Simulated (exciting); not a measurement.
# CdF2: the Cd L₃ edge from the Bethe–Salpeter equation

Wanted: the near-edge spectrum and the bound core excitons at the Cd L₃ edge of CdF2.

Main program and level: exciting sodium; X-ray absorption, core-level Bethe-Salpeter equation, exchange and statically screened direct term, Tamm-Dancoff, all-electron LAPW+lo LDA.

## 1. Starting point

Symmetry: Fm-3m, No. 225, cubic system. Conventional cell: a = 5.388 Å, b = 5.388 Å, c = 5.388 Å, α = 90.00°, β = 90.00°, γ = 90.00°. Nearest to Cd lie 8 F at 2.33 Å. Nearest to F lie 4 Cd at 2.33 Å. Farther neighbours and most contacts between anions are not listed.

Structure file:

```xyz
3
Lattice="0.0000 2.6940 2.6940 2.6940 0.0000 2.6940 2.6940 2.6940 0.0000" Properties=species:S:1:pos:R:3 pbc="T T T"
Cd    0.0000    0.0000    0.0000
F     4.0410    4.0410    4.0410
F     1.3470    1.3470    1.3470
```

Differences between curves are given as r.m.s. difference over r.m.s. height.

## 2. Ground state

The species files are the program's own, with muffin-tin radii set in the input.

Contents of input.xml:

```
<input>
  <title>CdF2</title>
  <structure speciespath="." autormt="false" epslat="1.0e-5">
    <crystal>
      <basevect>0.0000000000 5.0909221788 5.0909221788</basevect>
      <basevect>5.0909221788 0.0000000000 5.0909221788</basevect>
      <basevect>5.0909221788 5.0909221788 0.0000000000</basevect>
    </crystal>
    <species speciesfile="Cd.xml" rmt="2.240">
      <atom coord="0.0000000000 0.0000000000 0.0000000000"/>
    </species>
    <species speciesfile="F.xml" rmt="2.037">
      <atom coord="0.7500000000 0.7500000000 0.7500000000"/>
      <atom coord="0.2500000000 0.2500000000 0.2500000000"/>
    </species>
  </structure>
  <groundstate do="fromscratch" xctype="LDA_PW" ngridk="5 5 5" rgkmax="7" gmaxvr="14" nempty="8" swidth="0.001" maxscl="100" epsengy="1e-5"/>
</input>
```

On the command line:

```
OMP_NUM_THREADS=1 mpirun -n 2 exciting
```

Numbers of over 12 decimals in the logs are rounded to 6 here.

Log:

```text
EXCITING SODIUM started
********************************************************************************
* Ground-state run starting from atomic densities                              *
********************************************************************************
+ Starting initialization                                                      +
[... lattice and species ...]
 Spin treatment                             :    spin-unpolarised
 Number of Bravais lattice symmetries       :      48
[...]
+ Self-consistent loop stopped                                                 +
 STATE.OUT is written
********************************************************************************
* Groundstate module stopped                                                   *
********************************************************************************
 Total time spent (seconds)                 :        15.65
- CAUTION! Warnings have been written in file WARNING.OUT !                    -
| EXCITING SODIUM stopped                                                      =
[key lines of the parts left out:]
Total energy                               :     -5789.79138947
Fermi energy                               :         0.03802624
```

Elapsed: 16 s, on 2 MPI ranks of Arm Neoverse V1, shared host.

The warnings file holds hints only, no warning.

The mesh shows a gap of 2.89 eV. Core levels (Dirac, from the valence top):

```csv
atom,level,energy (eV)
Cd,2s1/2,-3923.1
Cd,2p1/2,-3653.8
Cd,2p3/2,-3461.6
Cd,3s1/2,-724.4
Cd,3p1/2,-616.3
Cd,3p3/2,-582.0
Cd,3d3/2,-390.0
Cd,3d5/2,-383.0
Cd,4s1/2,-98.0
F,1s1/2,-647.4
```

## 3. A richer basis for the empty states

Each species file gets more local orbitals, built from u and its energy derivative at 0.15 Ha and u at 0.9 Ha.

input.xml is that of step 2.

Contents of SPECIES.xml, added lines:

```
<lo l="L">  <!-- L = 0, 1, 2 -->
  <wf matchingOrder="0" trialEnergy="0.1500" searchE="false"/>
  <wf matchingOrder="1" trialEnergy="0.1500" searchE="false"/>
  <wf matchingOrder="0" trialEnergy="0.9000" searchE="false"/>
</lo>
```

On the command line:

```
OMP_NUM_THREADS=1 mpirun -n 2 exciting
```

Log:

```text
EXCITING SODIUM started
********************************************************************************
* Ground-state run starting from atomic densities                              *
********************************************************************************
+ Starting initialization                                                      +
[... lattice and species ...]
 Spin treatment                             :    spin-unpolarised
 Number of Bravais lattice symmetries       :      48
[...]
+ Self-consistent loop stopped                                                 +
 STATE.OUT is written
********************************************************************************
* Groundstate module stopped                                                   *
********************************************************************************
 Total time spent (seconds)                 :        16.10
- CAUTION! Warnings have been written in file WARNING.OUT !                    -
| EXCITING SODIUM stopped                                                      =
[key lines of the parts left out:]
Total energy                               :     -5789.79237712
Fermi energy                               :         0.03879146
```

The job ended after 18 s (2 MPI ranks).

Against the first ground state the total energy moves by -9 meV an atom and the gap by -0.01 eV.

## 4. Screening, kernels and BSE for Cd atom 1

The absorber has 8 F at 2.33 Å (cubic, site symmetry m-3m).

Changes to input.xml since step 3:

```diff
@@ -16,3 +16,19 @@
   </structure>
-  <groundstate do="fromscratch" xctype="LDA_PW" ngridk="5 5 5" rgkmax="7" gmaxvr="14" nempty="8" swidth="0.001" maxscl="100" epsengy="1e-5"/>
+  <groundstate do="skip" xctype="LDA_PW" ngridk="5 5 5" rgkmax="7" gmaxvr="14" nempty="8" swidth="0.001" maxscl="100" epsengy="1e-5"/>
+  <xs xstype="BSE" ngridk="4 4 4" ngridq="4 4 4" vkloff="0.097 0.273 0.493" rgkmax="7" nempty="20" gqmax="3" lmaxapwwf="5" lmaxemat="3" broad="0.04594" tevout="true">
+    <energywindow intv="126.876 128.493" points="439"/>
+    <screening screentype="full" nempty="37"/>
+    <BSE xas="true" xasspecies="1" xasatom="1" xasedge="L3" bsetype="singlet" nstlxas="1 16"/>
+    <qpointset>
+      <qpoint>0 0 0</qpoint>
+    </qpointset>
+    <plan>
+      <doonly task="xsgeneigvec"/>
+      <doonly task="writepmatxs"/>
+      <doonly task="scrgeneigvec"/>
+      <doonly task="scrwritepmat"/>
+      <doonly task="screen"/>
+      <doonly task="scrcoulint"/>
+    </plan>
+  </xs>
 </input>
```

Contents of input.xml for the exchange start (cutoff and plan only):

```
  gqmax="2"
  <plan>
    <doonly task="exccoulint"/>
  </plan>
```

Contents of input.xml for the last start (plan only):

```
  <plan>
    <doonly task="bse"/>
  </plan>
```

On the command line:

```
OMP_NUM_THREADS=1 mpirun -n 2 exciting
OMP_NUM_THREADS=1 mpirun -n 2 exciting
OMP_NUM_THREADS=2 exciting
```

Log:

```text
| EXCITING SODIUM started for task xsgeneigvec ( 301)                          =
One-shot GS runs for BSE calculations
One-shot GS runs for k+qmt/2 grids
Info(xsgeneigvec): Generating eigenvectors for Q-point      1
Info(xsgeneigvec): Generation of eigenvectors finished
| EXCITING SODIUM started for task writepmatxs ( 320)                          =
Info(writepmatxs): Momentum matrix elements finished
| EXCITING SODIUM started for task scrgeneigvec ( 401)                         =
One-shot GS runs for BSE calculations
One-shot GS runs for k+qmt/2 grids
[...]
Info(setup_bse_block): Setting up RR part of hamiltonian
Info(setup_bse_block): Singlet spin state
Info(bse): Diagonalizing RR Hamiltonian (TDA)
Info(bse): Invoking Lapack routine ZHEEVR
      4096 eigen solutions found in the interval:
         i1=       1 i2=    4096
Info(bse): Writing excition energies and oscillator strengths to text file.
Info(makespectrum_dist): Making spectrum using formula for coupling with time reversed AR basis.
Info(makespectrum_dist): Using formalism for vanishing momentum transfer.
Info(writederived): Writing quantities derived from the macroscopic dielectric function.
Info(bselauncher): Spectrum finished for iqmt=  1
Info(bselauncher): All done for BSE type singlet
```

Run time: 9.9 min. Hardware: 2 MPI ranks.

Wall time by task: xsgeneigvec 4.5 s, writepmatxs 10 s, scrgeneigvec 3.4 s, scrwritepmat 2.5 s, screen 75 s, scrcoulint 3.6 min, exccoulint 3.5 min, bse 68 s.

The Cd L₃ spectrum of Cd atom 1 (energy from the Kohn–Sham onset, core level to the lowest empty state found on the meshes used, 3464.46 eV; the ground-state mesh sets it, and the shifted mesh has its lowest transition 0.45 eV above it; Im ε scaled to the maximum of the singlet run; cut below the end of the band set):

```csv
E (eV),Im ε
-4.5,0.03
-4.0,0.03
-3.5,0.03
-3.0,0.04
-2.5,0.05
-2.0,0.07
-1.5,0.09
-1.0,0.11
-0.5,0.12
0.0,0.12
0.5,0.11
1.0,0.11
1.5,0.10
2.0,0.10
2.5,0.10
3.0,0.10
3.5,0.11
4.0,0.12
4.5,0.14
5.0,0.17
5.5,0.21
6.0,0.23
6.5,0.23
7.0,0.24
7.5,0.26
8.0,0.28
8.5,0.31
9.0,0.34
9.5,0.38
10.0,0.42
10.5,0.47
11.0,0.50
11.5,0.52
12.0,0.53
12.5,0.55
13.0,0.60
13.5,0.65
14.0,0.71
14.5,0.79
15.0,0.89
15.5,0.98
16.0,0.99
16.5,0.93
17.0,0.86
17.5,0.78
18.0,0.71
18.5,0.64
19.0,0.59
19.5,0.56
20.0,0.54
20.5,0.53
21.0,0.54
21.5,0.55
22.0,0.57
22.5,0.60
23.0,0.65
23.5,0.69
24.0,0.70
24.5,0.67
```

Maxima (height): 15.8 eV (1.00) and 23.8 eV (0.70).

The Hamiltonian has 4096 rows. The lowest groups of eigenvalues and the brightest ones, on the scale above (the program counts from the shifted mesh's onset, 0.45 eV higher). Core spinors bring spin-forbidden partners, so dark means forbidden by spin or by symmetry, and the shifted mesh splits states that symmetry would keep together:

```csv
energy (eV),states within 10 meV,relative strength
-0.921,4,0.54
-0.147,4,0.12
0.269,4,0.039
0.483,4,0.0012
0.627,4,0.12
0.927,4,0.041
11.240,8,0.42
13.679,4,0.47
15.635,8,1.00
15.716,8,0.55
16.217,8,0.41
23.563,4,0.39
```

## 5. Independent particles

Changes to input.xml since step 4:

```diff
@@ -20,3 +20,3 @@
     <screening screentype="full" nempty="37"/>
-    <BSE xas="true" xasspecies="1" xasatom="1" xasedge="L3" bsetype="singlet" nstlxas="1 16"/>
+    <BSE xas="true" xasspecies="1" xasatom="1" xasedge="L3" bsetype="IP" nstlxas="1 16"/>
     <qpointset>
@@ -25,8 +25,3 @@
     <plan>
-      <doonly task="xsgeneigvec"/>
-      <doonly task="writepmatxs"/>
-      <doonly task="scrgeneigvec"/>
-      <doonly task="scrwritepmat"/>
-      <doonly task="screen"/>
-      <doonly task="scrcoulint"/>
+      <doonly task="bse"/>
     </plan>
```

On the command line:

```
OMP_NUM_THREADS=2 exciting
```

Log:

```text
| EXCITING SODIUM started for task bse ( 445)                                  =
Info(bselauncher): Init time:    0.709352
Info(bselauncher): Setting up and diagonalizing BSE Hamiltonian.
Info(bselauncher): Using momentum transfer vectors from list :   1 to  1
Info(bselauncher): Distributing qmt-points over   1 processes.
Info(bselauncher): BSE type: IP
Info(bselauncher): Momentum transfer list index: iqmt=  1
Info(bselauncher): Momentum transfer: vqmtl=   0.000   0.000   0.000
Info(bse): Inspecting occupations...
Info(setranges_modxs): Number of non-reduced k-points:       64
[...]
highest unoccupied state:  32
  Opening gap with a scissor of:      0.000/H      0.000/eV
Info(select_transitions): Number of participating transitions:    4096
Info(bse): Selecting transitions...
Info(bse):bsegap (eV):  3464.917210
Info(bse): IP requested, nothing much to do
Info(bse): Writing excition energies and oscillator strengths to text file.
Info(makespectrum_dist): Making spectrum using formula for coupling with time reversed AR basis.
Info(makespectrum_dist): Using formalism for vanishing momentum transfer.
Info(writederived): Writing quantities derived from the macroscopic dielectric function.
Info(bselauncher): Spectrum finished for iqmt=  1
Info(bselauncher): All done for BSE type IP
```

The job ended after 1.5 s (2 threads).

Maxima (height): 4.5 eV (0.13) and 19.2 eV (0.72); the curve is highest at the end of the window. The spectrum differs from the singlet run by 36 % r.m.s. Moving the earlier curve by +3.7 eV leaves 20 %. The highest maximum lies at 19.2 eV (0.72), against 15.8 eV (1.00).

## 6. Exchange alone

Changes to input.xml since step 5:

```diff
@@ -20,3 +20,3 @@
     <screening screentype="full" nempty="37"/>
-    <BSE xas="true" xasspecies="1" xasatom="1" xasedge="L3" bsetype="IP" nstlxas="1 16"/>
+    <BSE xas="true" xasspecies="1" xasatom="1" xasedge="L3" bsetype="RPA" nstlxas="1 16"/>
     <qpointset>
```

On the command line:

```
OMP_NUM_THREADS=2 exciting
```

Log:

```text
| EXCITING SODIUM started for task bse ( 445)                                  =
Info(bselauncher): Init time:    0.708077
Info(bselauncher): Setting up and diagonalizing BSE Hamiltonian.
Info(bselauncher): Using momentum transfer vectors from list :   1 to  1
Info(bselauncher): Distributing qmt-points over   1 processes.
Info(bselauncher): BSE type: RPA
Info(bselauncher): Momentum transfer list index: iqmt=  1
Info(bselauncher): Momentum transfer: vqmtl=   0.000   0.000   0.000
Info(bse): Inspecting occupations...
Info(setranges_modxs): Number of non-reduced k-points:       64
[...]
Info(setup_bse_block): Setting up RR part of hamiltonian
Info(setup_bse_block): Using RPA approximation
Info(bse): Diagonalizing RR Hamiltonian (TDA)
Info(bse): Invoking Lapack routine ZHEEVR
      4096 eigen solutions found in the interval:
         i1=       1 i2=    4096
Info(bse): Writing excition energies and oscillator strengths to text file.
Info(makespectrum_dist): Making spectrum using formula for coupling with time reversed AR basis.
Info(makespectrum_dist): Using formalism for vanishing momentum transfer.
Info(writederived): Writing quantities derived from the macroscopic dielectric function.
Info(bselauncher): Spectrum finished for iqmt=  1
Info(bselauncher): All done for BSE type RPA
```

Run time: 69 s. Hardware: 2 threads.

Maxima (height): 4.5 eV (0.13) and 19.2 eV (0.72); the curve is highest at the end of the window. The spectrum is that of the independent-particle run within 1 %.

## 7. Local-field cutoff

Changed against the first singlet run: cutoff of the screened term (bohr⁻¹) from 3 to 4.

Changes to input.xml since step 6:

```diff
@@ -17,6 +17,6 @@
   <groundstate do="skip" xctype="LDA_PW" ngridk="5 5 5" rgkmax="7" gmaxvr="14" nempty="8" swidth="0.001" maxscl="100" epsengy="1e-5"/>
-  <xs xstype="BSE" ngridk="4 4 4" ngridq="4 4 4" vkloff="0.097 0.273 0.493" rgkmax="7" nempty="20" gqmax="3" lmaxapwwf="5" lmaxemat="3" broad="0.04594" tevout="true">
+  <xs xstype="BSE" ngridk="4 4 4" ngridq="4 4 4" vkloff="0.097 0.273 0.493" rgkmax="7" nempty="20" gqmax="4" lmaxapwwf="5" lmaxemat="3" broad="0.04594" tevout="true">
     <energywindow intv="126.876 128.493" points="439"/>
     <screening screentype="full" nempty="37"/>
-    <BSE xas="true" xasspecies="1" xasatom="1" xasedge="L3" bsetype="RPA" nstlxas="1 16"/>
+    <BSE xas="true" xasspecies="1" xasatom="1" xasedge="L3" bsetype="singlet" nstlxas="1 16"/>
     <qpointset>
@@ -25,3 +25,5 @@
     <plan>
-      <doonly task="bse"/>
+      <doonly task="xsgeneigvec"/>
+      <doonly task="screen"/>
+      <doonly task="scrcoulint"/>
     </plan>
```

Contents of input.xml for the exchange start (cutoff and plan only):

```
  gqmax="2"
  <plan>
    <doonly task="exccoulint"/>
  </plan>
```

Contents of input.xml for the last start (plan only):

```
  <plan>
    <doonly task="bse"/>
  </plan>
```

On the command line:

```
OMP_NUM_THREADS=1 mpirun -n 2 exciting
OMP_NUM_THREADS=1 mpirun -n 2 exciting
OMP_NUM_THREADS=2 exciting
```

Log:

```text
| EXCITING SODIUM started for task xsgeneigvec ( 301)                          =
One-shot GS runs for BSE calculations
One-shot GS runs for k+qmt/2 grids
Info(xsgeneigvec): Generating eigenvectors for Q-point      1
Info(xsgeneigvec): Generation of eigenvectors finished
| EXCITING SODIUM started for task screen ( 430)                               =
Info(screenlauncher): Calculating screening for unshifted q-grid.
Info(screenlauncher): Number of q points:       8
Info(screenlauncher): lowest (partially)  unoccupied state:     17
[...]
Info(setup_bse_block): Setting up RR part of hamiltonian
Info(setup_bse_block): Singlet spin state
Info(bse): Diagonalizing RR Hamiltonian (TDA)
Info(bse): Invoking Lapack routine ZHEEVR
      4096 eigen solutions found in the interval:
         i1=       1 i2=    4096
Info(bse): Writing excition energies and oscillator strengths to text file.
Info(makespectrum_dist): Making spectrum using formula for coupling with time reversed AR basis.
Info(makespectrum_dist): Using formalism for vanishing momentum transfer.
Info(writederived): Writing quantities derived from the macroscopic dielectric function.
Info(bselauncher): Spectrum finished for iqmt=  1
Info(bselauncher): All done for BSE type singlet
```

Wall time 13 min (2 MPI ranks).

Wall time by task: xsgeneigvec 4.5 s, screen 1.8 min, scrcoulint 6.3 min, exccoulint 3.5 min, bse 59 s.

Against the singlet run the r.m.s. difference is 2 %. The first bright state moves from -0.92 to -1.12 eV. 

```csv
E (eV),first run,this run
-5.0,0.02,0.02
-4.0,0.03,0.03
-3.0,0.04,0.05
-2.0,0.07,0.08
-1.0,0.11,0.12
0.0,0.12,0.11
1.0,0.11,0.10
2.0,0.10,0.09
3.0,0.10,0.10
4.0,0.12,0.12
5.0,0.17,0.17
6.0,0.23,0.23
7.0,0.24,0.24
8.0,0.28,0.29
9.0,0.34,0.35
10.0,0.42,0.43
11.0,0.50,0.51
12.0,0.53,0.54
13.0,0.60,0.61
14.0,0.71,0.74
15.0,0.89,0.93
16.0,0.99,1.00
17.0,0.86,0.85
18.0,0.71,0.70
19.0,0.59,0.59
20.0,0.54,0.53
21.0,0.54,0.54
22.0,0.57,0.57
23.0,0.65,0.65
24.0,0.70,0.69
```

(Part 1 of 2 ends here.)

[Banner, clock and machine lines of the logs are left out without a mark of their own.]

[Logs are printed without paths, hosts, clocks, repeated set-up lines and the standing remarks that a program may print on its own settings, such as how far it seeks lower states.]

[Hosts, paths, dates, database ids (printed as entryN), source tags and the programs' standing remarks are cut or masked in the printed files.]
